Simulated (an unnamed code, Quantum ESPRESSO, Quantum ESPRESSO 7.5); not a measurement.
# Charging Be(0001), 4 layers, one monolayer of F on fcc sites

Wanted: the capacitance of Be(0001), 4 layers, one monolayer of F on fcc sites by the effective screening medium.

Main program and level: Quantum ESPRESSO 7.5; plane-wave DFT, PBE, GBRV ultrasoft pseudopotentials (geometry by the unnamed code with PAW datasets; geometry under PBE).

### Step 1. The structure

The cell holds 5 atoms: 4 Be and 1 F. Its edges and angles: a = 2.290 Å, b = 2.290 Å, c = 23.383 Å, α = 90.0°, β = 90.0°, γ = 60.0°. It derives from Be. Vacuum lies along c.

This run has no spin polarisation although its electron count is odd. A spin-polarised state was not tried and may lie lower.

### Step 2. Relaxation with the unnamed code

The geometry comes first, from a plane-wave PAW code, so that the later runs on this slab share one structure.

Input file input.yaml:

```yaml
crystal:
  lattice:
    - [2.29, 0.0, 0.0]
    - [1.145, 1.9831981747, 0.0]
    - [0.0, 0.0, 23.382645]
  atoms:
    - { symbol: Be, position: [0.6666666667, 0.6666666667, 0.333580739] }
    - { symbol: Be, position: [0.0, 0.0, 0.4103135039] }
    - { symbol: Be, position: [0.6666666667, 0.6666666667, 0.4870462687] }
    - { symbol: Be, position: [0.0, 0.0, 0.5637790336] }
    - { symbol: F, position: [0.3333333333, 0.3333333333, 0.5967085141] }
kpoints:
  mp_grid: { grid: [12, 12, 1] }
hamiltonian:
  xc: pbe
scf:
  occupations: { method: fermi_dirac, width: 0.1 }
  convergence: { dr2_threshold: 1.0e-08 }
efield:
  axis: 3
  dipole_correction: true
  ramp_position: 0.97
  ramp_width: 0.04
relax:
  f_tol: 0.01
  constraints: [{ sites: [0, 1] }]
output:
  write_potential: true
  write_density: true
  volumetric_format: npy
```

On the command line:

```
> dft run input.yaml --threads 2 --pin off --max-ram 4096MiB --backend cpu --events-out ev --progress --plain --runs-dir out
```

Numbers of over 12 decimals in the logs are rounded to 6 here.

Log:

```text
Engine: dft, aarch64-unknown-linux-gnu
Pseudopotentials: kind: paw
Pseudopotential: Be, paw, valence charge 2, recommended cutoff 420 eV (normal), Be.paw
Pseudopotential: F, paw, valence charge 7, recommended cutoff 420 eV (normal), F.paw
Functional definition: PBE
  parameter kappa = 0.804
  parameter beta = 0.066725
  exchange = pbe_x(kappa = kappa, mu = beta*pi^2/3)
  correlation = pbe_c(beta = beta)
Crystal: 5 atoms, lattice volume = 106.193 Å³
Basis set: ecut = 420 eV, 2071 PW (Γ), exchange–correlation on 32×32×320 points (8 copies of the dense FFT grid, shifted against one another)
Bands: 13, of which v1, the nominal top of the filled ones, is band 8 counted from 1 (7 counted from 0)
Symmetry: 6 space group operations
Space group: P3m1 (ITA 156), of the structure as read, at distance tolerance 4.7e-5 Å
k-points: 19 of 144 (time reversal used)
Non-local potential: Be, projectors of the file, l = 0: 2, l = 1: 2, l = 2: 1
Non-local potential: F, projectors of the file, l = 0: 2, l = 1: 2, l = 2: 1
PAW form: soft (Blöchl's): semilocal exchange-correlation on the pseudo side does not see the compensation charge
PAW one-centre angular grid: Be, 110 points (default); XC on 64 Gauss nodes
PAW one-centre angular grid: F, 110 points (default); XC on 64 Gauss nodes
Initial density: superposition of atomic densities (neutral atoms: chi_scale 0, normalization atom), corrected by the library's trained network
Initial wavefunctions: pseudopotential atomic-orbital guess
Functional: x = pbe(κ = 0.804, μ = 0.219515), c = pbe(β = 0.066725)
SCF iter   1: F=—  HF=-1178.807059 eV  |F-HF|=—  |Δ(HF+E_count)|=         —  Δρ=4.24e-3  dr2=1.29e-1  ethr=1.77e-3  p=0.071 e·Å  D=1.21e-1 V/Å  ΔV_dip=-2.83 eV  dr2_dipole=4.85e-2  V_vac-E_F(+/−)=2.59/5.41 eV  ⟨swp⟩=10.4  Hψ=2492  notcnv=0
efield: sawtooth ramp at fractional position 0.9700 (set: `efield.ramp_position`, or a place that a band, a saddle search or an elastic batch's reference lends), width 0.0400; the density the first Hamiltonian is built on has a dipole p = 0.071 e·Å; the dipole correction subtracts the counter field D = 1.21e-1 V/Å, which shifts the + side's vacuum level by -2.83 eV against the − side's; the planar-averaged density in the ramp window peaks in size at 8.9e-6 e/Å³
preconditioner: auto → LDOS  [metal: Δε(μ)=0.145 eV  Ē_g=12.160 eV  σ=0.100 eV  W_gap=0.32  n_scr=14 (ndim 8)  ℏωp=13.0 eV  f_vac=0.584  D(μ)=0.91/eV (n_scr^D=8)  β→1.0]
SCF iter   2: F=—  HF=-1178.798114 eV  |F-HF|=—  |Δ(HF+E_count)|=   8.94e-3  Δρ=2.58e-3  dr2=1.04e-2  ethr=8.57e-4  p=0.103 e·Å  D=1.75e-1 V/Å  ΔV_dip=-4.09 eV  dr2_dipole=1.31e-3  V_vac-E_F(+/−)=1.13/5.22 eV  ⟨swp⟩=3.4  Hψ=590  notcnv=0  defer=8
SCF iter   3: F=—  HF=-1178.796067 eV  |F-HF|=—  |Δ(HF+E_count)|=   2.05e-3  Δρ=1.05e-3  dr2=1.20e-3  ethr=6.96e-5  p=0.094 e·Å  D=1.61e-1 V/Å  ΔV_dip=-3.76 eV  dr2_dipole=3.21e-5  V_vac-E_F(+/−)=1.48/5.24 eV  ⟨swp⟩=2.3  Hψ=451  notcnv=0  defer=8
SCF iter   4: F=—  HF=-1178.795727 eV  |F-HF|=—  |Δ(HF+E_count)|=   3.40e-4  Δρ=1.07e-4  dr2=2.14e-5  ethr=8.02e-6  p=0.096 e·Å  D=1.64e-1 V/Å  ΔV_dip=-3.83 eV  dr2_dipole=2.14e-6  V_vac-E_F(+/−)=1.40/5.23 eV  ⟨swp⟩=2.2  Hψ=417  notcnv=0  defer=8
SCF iter   5: F=—  HF=-1178.795732 eV  |F-HF|=—  |Δ(HF+E_count)|=   5.02e-6  Δρ=3.46e-5  dr2=2.41e-6  ethr=1.42e-7  p=0.096 e·Å  D=1.64e-1 V/Å  ΔV_dip=-3.84 eV  dr2_dipole=2.12e-7  V_vac-E_F(+/−)=1.38/5.22 eV  ⟨swp⟩=2.6  Hψ=429  notcnv=0  defer=8
SCF iter   6: F=—  HF=-1178.795736 eV  |F-HF|=—  |Δ(HF+E_count)|=   3.20e-6  Δρ=1.21e-5  dr2=4.59e-7  ethr=1.61e-8  p=0.096 e·Å  D=1.64e-1 V/Å  ΔV_dip=-3.83 eV  dr2_dipole=7.77e-8  V_vac-E_F(+/−)=1.38/5.21 eV  ⟨swp⟩=2.6  Hψ=367  notcnv=0  defer=8
SCF iter   7: F=—  HF=-1178.795736 eV  |F-HF|=—  |Δ(HF+E_count)|=   1.19e-7  Δρ=7.16e-6  dr2=5.45e-8  ethr=3.06e-9  p=0.096 e·Å  D=1.64e-1 V/Å  ΔV_dip=-3.83 eV  dr2_dipole=1.33e-9  V_vac-E_F(+/−)=1.38/5.21 eV  ⟨swp⟩=2.6  Hψ=401  notcnv=0  defer=8
SCF iter   8: F=-1178.795736 eV  HF=-1178.795736 eV  |F-HF|=2.31e-8  |Δ(HF+E_count)|=   3.07e-8  Δρ=1.64e-6  dr2=3.71e-9  ethr=6.67e-11  p=0.096 e·Å  D=1.64e-1 V/Å  ΔV_dip=-3.83 eV  dr2_dipole=3.01e-11  V_vac-E_F(+/−)=1.38/5.21 eV  ⟨swp⟩=10.5  Hψ=1653  notcnv=0
SCF 1 converged in 8 iterations: F = -1178.795736 eV  dr2 = 3.71e-9
  greatest PAW one-centre occupation: 0.935 electrons in one spin orbital (limit 2), on the F atom at site 4 (counted from 0), in its partial waves of l = 0
relax step   1: F+E_penalty+E_count = -1178.79573586 eV  Δ(F+E_penalty+E_count) = +0.000e0 eV  max|allowed force component| = 4.076e0 eV/Å  Δτ_max = 0.0000 Å  (8 SCF iters, accepted)
Initial density: handed on by an earlier stage of this run
Initial wavefunctions: those handed on with the density
iter 1 solved again at ethr=1.16e-3 eV; its pass at ethr=3.10e-3 eV (dr2=1.74e-1 eV) is discarded
SCF iter   1: F=—  HF=-1179.122952 eV  |F-HF|=—  |Δ(HF+E_count)|=         —  Δρ=1.02e-2  dr2=1.79e-1  ethr=1.16e-3  p=0.096 e·Å  D=1.64e-1 V/Å  ΔV_dip=-3.83 eV  dr2_dipole=3.28e-2  V_vac-E_F(+/−)=1.44/5.27 eV  ⟨swp⟩=1.0  Hψ=1874  notcnv=0  defer=7
efield: sawtooth ramp at fractional position 0.9700 (set: `efield.ramp_position`, or a place that a band, a saddle search or an elastic batch's reference lends), width 0.0400; the density the first Hamiltonian is built on has a dipole p = 0.096 e·Å; the dipole correction subtracts the counter field D = 1.64e-1 V/Å, which shifts the + side's vacuum level by -3.83 eV against the − side's; the planar-averaged density in the ramp window peaks in size at 2.1e-6 e/Å³
preconditioner: auto → LDOS  [metal: Δε(μ)=0.138 eV  Ē_g=11.916 eV  σ=0.100 eV  W_gap=0.33  n_scr=14 (ndim 8)  ℏωp=13.0 eV  f_vac=0.578  D(μ)=0.86/eV (n_scr^D=8)  β→1.0]
SCF iter   2: F=—  HF=-1179.092169 eV  |F-HF|=—  |Δ(HF+E_count)|=   3.08e-2  Δρ=5.48e-3  dr2=4.56e-2  ethr=1.16e-3  p=0.054 e·Å  D=9.15e-2 V/Å  ΔV_dip=-2.14 eV  dr2_dipole=6.21e-5  V_vac-E_F(+/−)=3.12/5.26 eV  ⟨swp⟩=3.2  Hψ=639  notcnv=0  defer=8
SCF iter   3: F=—  HF=-1179.075806 eV  |F-HF|=—  |Δ(HF+E_count)|=   1.64e-2  Δρ=8.07e-4  dr2=8.17e-4  ethr=3.04e-4  p=0.071 e·Å  D=1.21e-1 V/Å  ΔV_dip=-2.83 eV  dr2_dipole=1.63e-4  V_vac-E_F(+/−)=2.42/5.25 eV  ⟨swp⟩=2.4  Hψ=540  notcnv=0  defer=11
SCF iter   4: F=—  HF=-1179.075644 eV  |F-HF|=—  |Δ(HF+E_count)|=   1.62e-4  Δρ=1.68e-4  dr2=4.04e-5  ethr=5.45e-6  p=0.070 e·Å  D=1.19e-1 V/Å  ΔV_dip=-2.77 eV  dr2_dipole=5.77e-6  V_vac-E_F(+/−)=2.47/5.25 eV  ⟨swp⟩=3.3  Hψ=529  notcnv=0  defer=11
[...]
preconditioner: auto → LDOS  [metal: Δε(μ)=0.131 eV  Ē_g=11.472 eV  σ=0.100 eV  W_gap=0.32  n_scr=14 (ndim 8)  ℏωp=13.0 eV  f_vac=0.576  D(μ)=0.93/eV (n_scr^D=8)  β→1.0]
SCF iter   2: F=—  HF=-1179.227313 eV  |F-HF|=—  |Δ(HF+E_count)|=   4.95e-2  Δρ=4.72e-3  dr2=4.25e-2  ethr=2.71e-3  p=0.005 e·Å  D=7.80e-3 V/Å  ΔV_dip=-0.18 eV  dr2_dipole=3.17e-3  V_vac-E_F(+/−)=5.09/5.27 eV  ⟨swp⟩=2.7  Hψ=698  notcnv=0  defer=9
SCF iter   3: F=—  HF=-1179.211168 eV  |F-HF|=—  |Δ(HF+E_count)|=   1.61e-2  Δρ=8.22e-4  dr2=2.32e-3  ethr=2.83e-4  p=0.028 e·Å  D=4.83e-2 V/Å  ΔV_dip=-1.13 eV  dr2_dipole=1.03e-3  V_vac-E_F(+/−)=4.14/5.27 eV  ⟨swp⟩=2.4  Hψ=575  notcnv=0  defer=12
SCF iter   4: F=—  HF=-1179.210696 eV  |F-HF|=—  |Δ(HF+E_count)|=   4.72e-4  Δρ=1.27e-4  dr2=6.42e-5  ethr=1.55e-5  p=0.024 e·Å  D=4.17e-2 V/Å  ΔV_dip=-0.97 eV  dr2_dipole=2.60e-5  V_vac-E_F(+/−)=4.27/5.25 eV  ⟨swp⟩=2.3  Hψ=418  notcnv=0  defer=12
SCF iter   5: F=—  HF=-1179.210702 eV  |F-HF|=—  |Δ(HF+E_count)|=   6.00e-6  Δρ=4.94e-5  dr2=3.84e-6  ethr=4.28e-7  p=0.024 e·Å  D=4.11e-2 V/Å  ΔV_dip=-0.96 eV  dr2_dipole=1.03e-7  V_vac-E_F(+/−)=4.28/5.24 eV  ⟨swp⟩=2.5  Hψ=407  notcnv=0  defer=12
SCF iter   6: F=—  HF=-1179.210705 eV  |F-HF|=—  |Δ(HF+E_count)|=   3.00e-6  Δρ=1.23e-5  dr2=2.88e-7  ethr=2.56e-8  p=0.024 e·Å  D=4.10e-2 V/Å  ΔV_dip=-0.96 eV  dr2_dipole=1.52e-8  V_vac-E_F(+/−)=4.28/5.24 eV  ⟨swp⟩=2.6  Hψ=397  notcnv=0  defer=12
SCF iter   7: F=—  HF=-1179.210705 eV  |F-HF|=—  |Δ(HF+E_count)|=   5.01e-7  Δρ=2.46e-6  dr2=4.86e-8  ethr=1.92e-9  p=0.024 e·Å  D=4.09e-2 V/Å  ΔV_dip=-0.96 eV  dr2_dipole=1.69e-8  V_vac-E_F(+/−)=4.29/5.24 eV  ⟨swp⟩=2.4  Hψ=367  notcnv=0  defer=12
SCF iter   8: F=-1179.210705 eV  HF=-1179.210705 eV  |F-HF|=1.78e-8  |Δ(HF+E_count)|=   2.34e-8  Δρ=1.25e-6  dr2=2.67e-9  ethr=6.67e-11  p=0.024 e·Å  D=4.09e-2 V/Å  ΔV_dip=-0.96 eV  dr2_dipole=8.45e-11  V_vac-E_F(+/−)=4.28/5.24 eV  ⟨swp⟩=9.8  Hψ=1545  notcnv=0
SCF 3 converged in 8 iterations: F = -1179.210705 eV  dr2 = 2.67e-9
relax step   3: F+E_penalty+E_count = -1179.21070546 eV  Δ(F+E_penalty+E_count) = -1.351e-1 eV  max|allowed force component| = 7.708e-2 eV/Å  Δτ_max = 0.0910 Å  (8 SCF iters, accepted)
SCF iter   1: F=—  HF=-1179.210940 eV  |F-HF|=—  |Δ(HF+E_count)|=         —  Δρ=2.04e-4  dr2=7.77e-4  ethr=2.39e-5  p=0.024 e·Å  D=4.09e-2 V/Å  ΔV_dip=-0.96 eV  dr2_dipole=3.41e-4  V_vac-E_F(+/−)=4.29/5.25 eV  ⟨swp⟩=2.9  Hψ=694  notcnv=0  defer=12
efield: sawtooth ramp at fractional position 0.9700 (set: `efield.ramp_position`, or a place that a band, a saddle search or an elastic batch's reference lends), width 0.0400; the density the first Hamiltonian is built on has a dipole p = 0.024 e·Å; the dipole correction subtracts the counter field D = 4.09e-2 V/Å, which shifts the + side's vacuum level by -0.96 eV against the − side's; the planar-averaged density in the ramp window peaks in size at 1.0e-6 e/Å³
preconditioner: auto → LDOS  [metal: Δε(μ)=0.140 eV  Ē_g=11.299 eV  σ=0.100 eV  W_gap=0.33  n_scr=14 (ndim 8)  ℏωp=13.0 eV  f_vac=0.577  D(μ)=0.91/eV (n_scr^D=8)  β→1.0]
SCF iter   2: F=—  HF=-1179.210863 eV  |F-HF|=—  |Δ(HF+E_count)|=   7.69e-5  Δρ=1.60e-4  dr2=4.62e-5  ethr=5.18e-6  p=0.022 e·Å  D=3.75e-2 V/Å  ΔV_dip=-0.88 eV  dr2_dipole=3.76e-6  V_vac-E_F(+/−)=4.36/5.24 eV  ⟨swp⟩=2.0  Hψ=486  notcnv=0  defer=12
SCF iter   3: F=—  HF=-1179.210842 eV  |F-HF|=—  |Δ(HF+E_count)|=   2.01e-5  Δρ=3.93e-5  dr2=4.66e-6  ethr=3.08e-7  p=0.023 e·Å  D=3.86e-2 V/Å  ΔV_dip=-0.90 eV  dr2_dipole=1.55e-6  V_vac-E_F(+/−)=4.34/5.24 eV  ⟨swp⟩=2.5  Hψ=409  notcnv=0  defer=12
SCF iter   4: F=—  HF=-1179.210843 eV  |F-HF|=—  |Δ(HF+E_count)|=   4.78e-7  Δρ=8.70e-6  dr2=2.41e-7  ethr=3.11e-8  p=0.022 e·Å  D=3.83e-2 V/Å  ΔV_dip=-0.90 eV  dr2_dipole=1.07e-7  V_vac-E_F(+/−)=4.35/5.24 eV  ⟨swp⟩=2.6  Hψ=389  notcnv=0  defer=12
SCF iter   5: F=-1179.210843 eV  HF=-1179.210843 eV  |F-HF|=1.39e-7  |Δ(HF+E_count)|=   2.87e-7  Δρ=2.15e-6  dr2=6.23e-9  ethr=6.67e-11  p=0.022 e·Å  D=3.83e-2 V/Å  ΔV_dip=-0.89 eV  dr2_dipole=8.35e-10  V_vac-E_F(+/−)=4.35/5.24 eV  ⟨swp⟩=9.1  Hψ=1786  notcnv=0
SCF 4 converged in 5 iterations: F = -1179.210843 eV  dr2 = 6.23e-9
relax step   4: F+E_penalty+E_count = -1179.21084337 eV  Δ(F+E_penalty+E_count) = -1.379e-4 eV  max|allowed force component| = 4.067e-3 eV/Å  Δτ_max = 0.0021 Å  (5 SCF iters, accepted)
NSCF: frozen V_eff on 19 k-points
the band table was solved once a step of the walk had ended and its energy, with any forces and stress, was formed, with the checks that follow a solve (2617 applications of the Hamiltonian). They found nothing against the state; the energy, forces and stress were not computed again (output.eigenvalues in the input reference)
WARN: The output density's exchange-correlation potential varies sharply where the density is thin. Do not read a vacuum level from v_tot or v_xc, or from such a field of the output density. On a cell that repeats whose density bears no net charge and no dipole along the vacuum's axis use v_es (v_loc + v_h of the components); under efield.dipole_correction with no amplitude use v_es + v_field, which holds any externa [...]
SCF converged after 5 iterations
Free energy (F): -1179.210843 eV
Harris-Foulkes:  -1179.210843 eV  (|F-HF|=1.39e-7)
Internal energy: -1179.180417 eV  (E = F + TS)
E sigma→0 (E₀):  -1179.195630 eV
Entropy (-TS):   -0.030427 eV (-6.085 meV/atom)
Fermi energy:    -0.054427 eV
Dipole field:    D = 0.038215 V/Å  (p = 0.022427 e·Å, saw-weighted, corrected)
Work function:   Φ+ = 4.3467 eV   Φ− = 5.2403 eV
Levels:          The Fermi level and band energies are counted from a zero that moves with the ramp; work functions are not
--- Per-component energies (eV) ---
  E_band       = -135.262614
  E_kinetic    = 291.851481
  E_local      = -8398.711688  (includes V_loc(G=0)·N_el)
  E_nonlocal   = 91.947144
  E_hartree    = 4068.749706
  E_xc         = -158.399632
  E_vxc        = -184.936008  (∫ρ·V_xc dr)
  E_paw        = -439.371734  (= ΣΔE_a)
  E_vpaw       = -72.469510  (= ΣTr[D̂ρ^β])
  E_aug_tail   = 0.002115  (compensation charges beyond the density's cutoff)
  E_efield     = 0.000429  (sawtooth field / dipole correction)
  E_vefield    = -0.441324  (∫n·V_field dr)
  E_ewald      = 3364.751762
  E_smearing   = -0.030427  (= −TS)
  E_closure    = -0.000000  (closes the sum)
  Σ components = -1179.210843   (vs F -1179.210843, Δ=0.00e0)
--- Forces (eV/Å), atoms counted from 1 ---
  atom   1  Be    -0.00000000    -0.00000000    -0.08932078
  atom   2  Be     0.00000000     0.00000000     0.08715154
  atom   3  Be     0.00000000    -0.00000000     0.00406734
  atom   4  Be    -0.00000000     0.00000000     0.00125267
  atom   5  F     -0.00000000    -0.00000000    -0.00314241
  max |Σ_I F_I| component: 8.36e-6 eV/Å
--- Band table (eV; the first three rows and the last of 19) ---
  k-point 0: bands = [... 4 lower, -5.8868, -5.7325, -5.7325, -2.7026, 3.0146, 4.0257, 4.6564, 5.2350, ... 1 higher]
  k-point 1: bands = [... 4 lower, -6.2045, -5.8266, -5.6772, -2.4780, 3.1542, 4.2692, 4.9118, 5.4677, ... 1 higher]
  k-point 2: bands = [... 4 lower, -7.3176, -6.0774, -5.0893, -1.8160, 3.4824, 5.0060, 5.6554, 6.1692, ... 1 higher]
  k-point 18: bands = [... 4 lower, -1.3544, -0.9379, -0.6983, 0.5856, 0.7586, 1.1391, 3.8784, 6.0745, ... 1 higher]
--- Relaxed structure (4 steps of the walk, 4 accepted, 0 SCFs on fresh bases) ---
  F+E_penalty+E_count = -1179.21084337 eV   max|allowed force component| = 4.067e-3 eV/Å
  atoms:
    - { symbol: Be, position: [0.666667, 0.666667, 0.333580739] }
    - { symbol: Be, position: [-1.850371707762447e-17, -1.850371707762447e-17, 0.4103135039] }
    - { symbol: Be, position: [0.666667, 0.666667, 0.487133] }
    - { symbol: Be, position: [-1.8503717077624487e-17, -1.850371707762444e-17, 0.565618] }
    - { symbol: F, position: [0.333333, 0.333333, 0.607366] }
```

The job ended after 6.3 s (2 threads of Arm Neoverse V1, shared host; peak memory 0.31 GiB).

The steps of the relaxation:

```
step  energy less that of the first step (eV)  largest force component (eV/Å)
   1                                   0.0000                          4.0757
   2                                  -0.2799                          2.3267
   3                                  -0.4150                          0.0771
   4                                  -0.4151                          0.0041
```

The atoms that moved most (Å):

```
atom     dx     dy     dz  length
  F5  0.000  0.000  0.249   0.249
 Be4  0.000  0.000  0.043   0.043
```

The relaxed structure:

```xyz
5
Lattice="2.2900 0.0000 0.0000 1.1450 1.9832 0.0000 0.0000 0.0000 23.3826" Properties=species:S:1:pos:R:3
Be    2.2900    1.3221    7.8000
Be    0.0000    0.0000    9.5942
Be    2.2900    1.3221   11.3905
Be    0.0000    0.0000   13.2256
F     1.1450    0.6611   14.2018
```

The relaxation lowers the energy by 83 meV an atom. Held were the atoms numbered 1 and 2; the forces quoted are those on the free ones.

This step gave:

| Item | Value |
| --- | --- |
| free energy | -1179.2108 eV |
| energy at zero smearing | -1179.1956 eV |
| smearing term TS | 0.03043 eV |
| Fermi energy | -0.05443 eV |
| symmetry operations | 6 |
| work function of the upper face | 4.347 eV |
| work function of the lower face | 5.240 eV |
| dipole along the normal | 0.02243 e·Å |

(Continued in part 2 of 5.)

[Logs are printed without paths, hosts, clocks, repeated set-up lines and the standing remarks that a program may print on its own settings, such as how far it seeks lower states.]

[Hosts, paths, dates, database ids (printed as entryN), source tags and the programs' standing remarks are cut or masked in the printed files.]

[Maps of the electrostatic potential energy from the unnamed code leave out the sawtooth potential of an applied field or a dipole correction, so their vacuum need not be flat; planar profiles and work functions include it.]
